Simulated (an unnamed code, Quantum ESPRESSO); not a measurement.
# H-GaN-H chair, 1 layer: response to a perpendicular field, part 2 of 6

Wanted: polarisability and gap of H-GaN-H chair, 1 layer against a perpendicular field.

Quantum ESPRESSO 7.5; plane-wave DFT, PBE, GBRV ultrasoft pseudopotentials; geometry and cross-check by the unnamed code with PAW datasets.

So far: Set-up; Relaxation with the unnamed code.

### Step 3. Ground state: no field

The zero-field run is the reference. tefield and dipfield are on already, so that all runs share k-points and boundary.

Level of this step: plane-wave DFT, PBE, GBRV ultrasoft pseudopotentials (Quantum ESPRESSO 7.5).

Contents of f0.in:

```
&control
  prefix = 'f0'
  outdir = './out'
  pseudo_dir = './pseudo'
  calculation = 'scf'
  tprnfor = .true.
  tefield = .true.
  dipfield = .true.
/
&system
  ibrav = 0
  nat = 4
  ntyp = 3
  ecutwfc = 40
  ecutrho = 200
  occupations = 'smearing'
  smearing = 'fd'
  degauss = 0.004
  edir = 3
  emaxpos = 0.97
  eopreg = 0.04
  eamp = 0.0
/
&electrons
  conv_thr = 1e-09
  mixing_beta = 0.4
  electron_maxstep = 120
  mixing_mode = 'plain'
/
ATOMIC_SPECIES
  H   1.0080  h_pbe_v1.4.uspp.F.UPF
  N   14.0070  n_pbe_v1.2.uspp.F.UPF
  Ga  69.7230  ga_pbe_v1.4.uspp.F.UPF
CELL_PARAMETERS angstrom
  3.22250636174374 0.00000000000000 0.00000000000000
  -1.61125318087187 2.79077237312704 0.00000000000000
  0.00000000000000 0.00000000000000 20.19333333330000
ATOMIC_POSITIONS crystal
  H   0.666666666667 0.333333333333 0.418684527787
  N   0.666666666667 0.333333333333 0.469433241726
  Ga  0.333333333333 0.666666666667 0.504952435552
  H   0.333333333333 0.666666666667 0.581673934935
K_POINTS automatic
  12 12 1 0 0 0
```

Command:

```console
> OMP_NUM_THREADS=1 mpirun -n 4 pw.x -nk 4 -in f0.in > f0.out
```

Log:

```text
Program PWSCF v.7.5 starts
[citation notice left out]

     Parallel version (MPI & OpenMP), running on       4 processor cores
     Number of MPI processes:                 4
     Threads/MPI process:                     1

     MPI processes distributed on     1 nodes
[...]
Current dimensions of program PWSCF are:
     Max number of different atomic species (ntypx) = 10
     Max number of k-points (npk) =  40000
     Max angular momentum in pseudopotentials (lmaxx) =  4
     Presently no symmetry can be used with electric field

     K-points division:     npool     =       4
     Subspace diagonalization in iterative solution of the eigenvalue problem:
     a serial algorithm will be used

     G-vector sticks info
     --------------------
     sticks:   dense  smooth     PW     G-vecs:    dense   smooth      PW
     Sum         511     421    139                58569    41985    8231

     Using Slab Decomposition

     bravais-lattice index     =            0
     lattice parameter (alat)  =       6.0897  a.u.
     unit-cell volume          =    1225.5268 (a.u.)^3
     number of atoms/cell      =            4
     number of atomic types    =            3
     number of electrons       =        26.00
     number of Kohn-Sham states=           17
     kinetic-energy cutoff     =      40.0000  Ry
     charge density cutoff     =     200.0000  Ry
     scf convergence threshold =      1.0E-09
     mixing beta               =       0.4000
     number of iterations used =            8  plain     mixing
     Exchange-correlation=  SLA  PW   PBX  PBC
                           (   1   4   3   4   0   0   0)

     celldm(1)=   6.089654  celldm(2)=   0.000000  celldm(3)=   0.000000
     celldm(4)=   0.000000  celldm(5)=   0.000000  celldm(6)=   0.000000

     crystal axes: (cart. coord. in units of alat)
               a(1) = (   1.000000   0.000000   0.000000 )
               a(2) = (  -0.500000   0.866025   0.000000 )
               a(3) = (   0.000000   0.000000   6.266344 )

     reciprocal axes: (cart. coord. in units 2 pi/alat)
               b(1) = (  1.000000  0.577350 -0.000000 )
               b(2) = (  0.000000  1.154701  0.000000 )
               b(3) = (  0.000000 -0.000000  0.159583 )

     PseudoPot. # 1 for H  read from file:
     ./pseudo/h_pbe_v1.4.uspp.F.UPF
     Pseudo is Ultrasoft, Zval =  1.0
     Generated by new atomic code, or converted to UPF format
     Using radial grid of  615 points,  2 beta functions with:
                l(1) =   0
                l(2) =   0
     Q(r) pseudized with  8 coefficients,  rinner =    0.700

     PseudoPot. # 2 for N  read from file:
     ./pseudo/n_pbe_v1.2.uspp.F.UPF
     Pseudo is Ultrasoft + core correction, Zval =  5.0
     Generated by new atomic code, or converted to UPF format
     Using radial grid of  729 points,  4 beta functions with:
                l(1) =   0
                l(2) =   0
                l(3) =   1
                l(4) =   1
     Q(r) pseudized with  8 coefficients,  rinner =    0.900   0.900   0.900

     PseudoPot. # 3 for Ga read from file:
     ./pseudo/ga_pbe_v1.4.uspp.F.UPF
     Pseudo is Ultrasoft + core correction, Zval = 19.0
     Generated by new atomic code, or converted to UPF format
     Using radial grid of  871 points,  6 beta functions with:
                l(1) =   0
                l(2) =   0
                l(3) =   1
                l(4) =   1
                l(5) =   2
                l(6) =   2
     Q(r) pseudized with  8 coefficients,  rinner =    1.250   1.250   1.250
                                                       1.250   1.250

     atomic species   valence    mass     pseudopotential
     H                 1.00     1.00800     H ( 1.00)
     N                 5.00    14.00700     N ( 1.00)
     Ga               19.00    69.72300     Ga( 1.00)

     No symmetry found

   Cartesian axes

     site n.     atom                  positions (alat units)
         1        H      tau(   1) = (   0.5000000   0.2886751   2.6236213  )
         2        N      tau(   2) = (   0.5000000   0.2886751   2.9416302  )
         3        Ga     tau(   3) = (  -0.0000000   0.5773503   3.1642057  )
         4        H      tau(   4) = (  -0.0000000   0.5773503   3.6449690  )

     number of k points=    74  Fermi-Dirac smearing, width (Ry)=  0.0040
                       cart. coord. in units 2pi/alat
        k(    1) = (   0.0000000   0.0000000   0.0000000), wk =   0.0138889
        k(    2) = (   0.0000000   0.0962250   0.0000000), wk =   0.0277778
        k(    3) = (   0.0000000   0.1924501   0.0000000), wk =   0.0277778
        k(    4) = (   0.0000000   0.2886751   0.0000000), wk =   0.0277778
        k(    5) = (   0.0000000   0.3849002   0.0000000), wk =   0.0277778
        k(    6) = (   0.0000000   0.4811252   0.0000000), wk =   0.0277778
        k(    7) = (   0.0000000  -0.5773503   0.0000000), wk =   0.0138889
        k(    8) = (   0.0833333   0.0481125   0.0000000), wk =   0.0277778
        k(    9) = (   0.0833333   0.1443376   0.0000000), wk =   0.0277778
        k(   10) = (   0.0833333   0.2405626   0.0000000), wk =   0.0277778
[...]
k(   74) = (  -0.5000000  -0.8660254   0.0000000), wk =   0.0138889

     Dense  grid:    58569 G-vectors     FFT dimensions: (  27,  27, 180)

     Smooth grid:    41985 G-vectors     FFT dimensions: (  25,  25, 160)

     Initial potential from superposition of free atoms

     starting charge      25.0000, renormalised to      26.0000

     negative rho (up, down):  1.867E-03 0.000E+00

     Adding external electric field

     Computed dipole along edir(3) :
        Dipole                0.2856 Ry au,          0.7260 Debye
        Dipole field          0.0029 Ry au,

        Potential amp.       -0.2146 Ry
        Total length         36.6335 bohr

     Starting wfcs are   18 randomized atomic wfcs

     Self-consistent Calculation

     iteration #  1     ecut=    40.00 Ry     beta= 0.40
     Davidson diagonalization with overlap
     ethr =  1.00E-02,  avg # of iterations =  7.4

     negative rho (up, down):  1.015E-03 0.000E+00

     Adding external electric field

     Computed dipole along edir(3) :
        Dipole               -0.5462 Ry au,         -1.3884 Debye
        Dipole field         -0.0056 Ry au,

        Potential amp.        0.4104 Ry
        Total length         36.6335 bohr

     total energy              =    -436.05397194 Ry
     estimated scf accuracy    <       5.10942308 Ry

     iteration #  2     ecut=    40.00 Ry     beta= 0.40
[...]
negative rho (up, down):  7.741E-04 0.000E+00

[...]
Dipole               -0.3203 Ry au,         -0.8141 Debye
[...]
total energy              =    -437.85273801 Ry
     estimated scf accuracy    <       0.41188045 Ry

     iteration #  3     ecut=    40.00 Ry     beta= 0.40
[...]
negative rho (up, down):  6.756E-04 0.000E+00

[...]
Dipole               -0.3236 Ry au,         -0.8226 Debye
[...]
total energy              =    -437.86450631 Ry
     estimated scf accuracy    <       0.04857765 Ry

     iteration #  4     ecut=    40.00 Ry     beta= 0.40
[...]
negative rho (up, down):  6.147E-04 0.000E+00

[...]
Dipole               -0.2905 Ry au,         -0.7385 Debye
[...]
total energy              =    -437.87834292 Ry
     estimated scf accuracy    <       0.00551731 Ry

     iteration #  5     ecut=    40.00 Ry     beta= 0.40
[...]
negative rho (up, down):  5.530E-04 0.000E+00

[...]
Dipole               -0.3053 Ry au,         -0.7761 Debye
[...]
total energy              =    -437.87721898 Ry
     estimated scf accuracy    <       0.00435729 Ry

     iteration #  6     ecut=    40.00 Ry     beta= 0.40
[...]
negative rho (up, down):  5.236E-04 0.000E+00

[...]
Dipole               -0.3108 Ry au,         -0.7899 Debye
[...]
total energy              =    -437.87715114 Ry
     estimated scf accuracy    <       0.00082066 Ry

     iteration #  7     ecut=    40.00 Ry     beta= 0.40
[...]
negative rho (up, down):  5.085E-04 0.000E+00

[...]
Dipole               -0.3105 Ry au,         -0.7893 Debye
[...]
total energy              =    -437.87731927 Ry
     estimated scf accuracy    <       0.00001592 Ry

     iteration #  8     ecut=    40.00 Ry     beta= 0.40
[...]
negative rho (up, down):  4.995E-04 0.000E+00

[...]
Dipole               -0.3105 Ry au,         -0.7893 Debye
[...]
total energy              =    -437.87733189 Ry
     estimated scf accuracy    <       0.00000076 Ry

     iteration #  9     ecut=    40.00 Ry     beta= 0.40
[...]
negative rho (up, down):  4.938E-04 0.000E+00

[...]
Dipole               -0.3106 Ry au,         -0.7895 Debye
[...]
total energy              =    -437.87733190 Ry
     estimated scf accuracy    <       0.00000026 Ry

     iteration # 10     ecut=    40.00 Ry     beta= 0.40
[...]
negative rho (up, down):  4.905E-04 0.000E+00

[...]
Dipole               -0.3105 Ry au,         -0.7892 Debye
[...]
total energy              =    -437.87733198 Ry
     estimated scf accuracy    <          9.8E-09 Ry

     iteration # 11     ecut=    40.00 Ry     beta= 0.40
[...]
negative rho (up, down):  4.884E-04 0.000E+00

[...]
Dipole               -0.3105 Ry au,         -0.7893 Debye
[...]
total energy              =    -437.87733197 Ry
     estimated scf accuracy    <       0.00000002 Ry

     iteration # 12     ecut=    40.00 Ry     beta= 0.40
[...]
negative rho (up, down):  4.855E-04 0.000E+00

[...]
Dipole               -0.3105 Ry au,         -0.7893 Debye
[...]
End of self-consistent calculation

          k = 0.0000 0.0000 0.0000 (  5225 PWs)   bands (ev):

   -95.5144 -95.5144 -95.4675 -18.7502 -16.1025 -16.1025 -16.0273 -15.8531
   -15.8531 -10.2012  -5.2704  -3.6079  -3.6079  -0.6247   0.6044   1.3836
     2.6826

          k = 0.0000 0.0962 0.0000 (  5215 PWs)   bands (ev):

   -95.5145 -95.5144 -95.4674 -18.7100 -16.0967 -16.0913 -16.0125 -15.8540
   -15.8487 -10.1429  -5.2582  -4.0231  -3.6998  -0.3987   0.8001   1.5940
     2.8020

          k = 0.0000 0.1925 0.0000 (  5207 PWs)   bands (ev):

   -95.5146 -95.5145 -95.4674 -18.6022 -16.0774 -16.0614 -15.9806 -15.8555
   -15.8203  -9.9775  -5.4496  -4.6812  -3.9407   0.0672   1.2785   2.1492
     3.1381

          k = 0.0000 0.2887 0.0000 (  5231 PWs)   bands (ev):

   -95.5149 -95.5146 -95.4675 -18.4612 -16.0518 -16.0224 -15.9575 -15.8549
   -15.7265  -9.7333  -6.3335  -4.7088  -4.2495   0.6530   1.9378   2.7709
     3.6030

          k = 0.0000 0.3849 0.0000 (  5230 PWs)   bands (ev):

   -95.5153 -95.5146 -95.4674 -18.3304 -16.0364 -15.9883 -15.9439 -15.8484
   -15.5627  -9.4568  -7.2952  -4.5552  -4.5389   1.2716   2.6011   3.1867
     3.7199

          k = 0.0000 0.4811 0.0000 (  5248 PWs)   bands (ev):

   -95.5156 -95.5147 -95.4674 -18.2429 -16.0336 -15.9687 -15.9319 -15.8377
   -15.3935  -9.2063  -8.0249  -4.7406  -4.4261   1.5618   3.0452   3.8033
     4.1904

[...]
the Fermi energy is    -2.3208 ev

!    total energy              =    -437.87733198 Ry
     estimated scf accuracy    <          9.1E-11 Ry
     smearing contrib. (-TS)   =      -0.00000000 Ry
     internal energy E=F+TS    =    -437.87733198 Ry

     The total energy is F=E-TS. E is the sum of the following terms:
     one-electron contribution =   -1679.21541450 Ry
     hartree contribution      =     840.53977093 Ry
     xc contribution           =     -55.39179158 Ry
     ewald contribution        =     456.18911440 Ry
     electric field correction =       0.00098877 Ry

     convergence has been achieved in  12 iterations

     negative rho (up, down):  4.855E-04 0.000E+00

     Forces acting on atoms (cartesian axes, Ry/au):

     atom    1 type  1   force =    -0.00000006   -0.00000001   -0.01001930
     atom    2 type  2   force =    -0.00000006   -0.00000000    0.00825681
     atom    3 type  3   force =     0.00000017    0.00000002    0.00161076
     atom    4 type  1   force =    -0.00000006   -0.00000001    0.00015173

     Total force =     0.013084     Total SCF correction =     0.000018

[...]
=------------------------------------------------------------------------------=
   JOB DONE.
=------------------------------------------------------------------------------=
[key lines of the parts left out:]
Dipole field         -0.0032 Ry au,
```

Numbers from this step:

| Item | Value |
| --- | --- |
| free energy | -5957.6246 eV |
| Fermi energy | -2.321 eV |
| dipole along the normal | -0.1643 e·Å |
| valence top, on the run's zero | -3.608 eV |
| conduction bottom, on the run's zero | -0.6247 eV |
| gap by band count | 2.983 eV |

The run needed 12 iterations to bring the estimated error under 1e-09 Ry; the largest force on any atom, held or free, is 0.26 eV/Å.

### Step 4. Potential by pp.x

plot_num = 11 writes the bare and Hartree potential. It leaves out exchange and correlation, which fade slowly, so it flattens close to the surface.

Contents of f0.pot.in:

```
&inputpp
  prefix = 'f0'
  outdir = './out'
  filplot = 'f0.pot.dat'
  plot_num = 11
/
```

Command:

```console
> OMP_NUM_THREADS=1 mpirun -n 4 pp.x -in f0.pot.in > f0.pot.out
```

Read from the output:

* slope of the potential above: 6.79e-6 eV/Å
* upper vacuum line continued to the top atoms, over the valence top: 7.484 eV
* slope of the potential below: -8.57e-6 eV/Å
* lower vacuum line continued to the bottom atoms, over the valence top: 4.178 eV
* vacuum level at the upper face over the valence top of the mesh: 7.484 eV
* vacuum level at the lower face over the valence top of the mesh: 4.178 eV

The vacuum is flat to 0.1 meV/Å, so its level is well defined. Inside the slab the curve depends on the local part of the pseudopotentials; only the vacuum level has a meaning of its own.

(Continued in part 3 of 6.)

[Logs are printed without paths, hosts, clocks, repeated set-up lines and the standing remarks that a program may print on its own settings, such as how far it seeks lower states.]

[Hosts, paths, dates, database ids (printed as entryN), source tags and the programs' standing remarks are cut or masked in the printed files.]

[Maps of the electrostatic potential energy from the unnamed code leave out the sawtooth potential of an applied field or a dipole correction, so their vacuum need not be flat; planar profiles and work functions include it.]
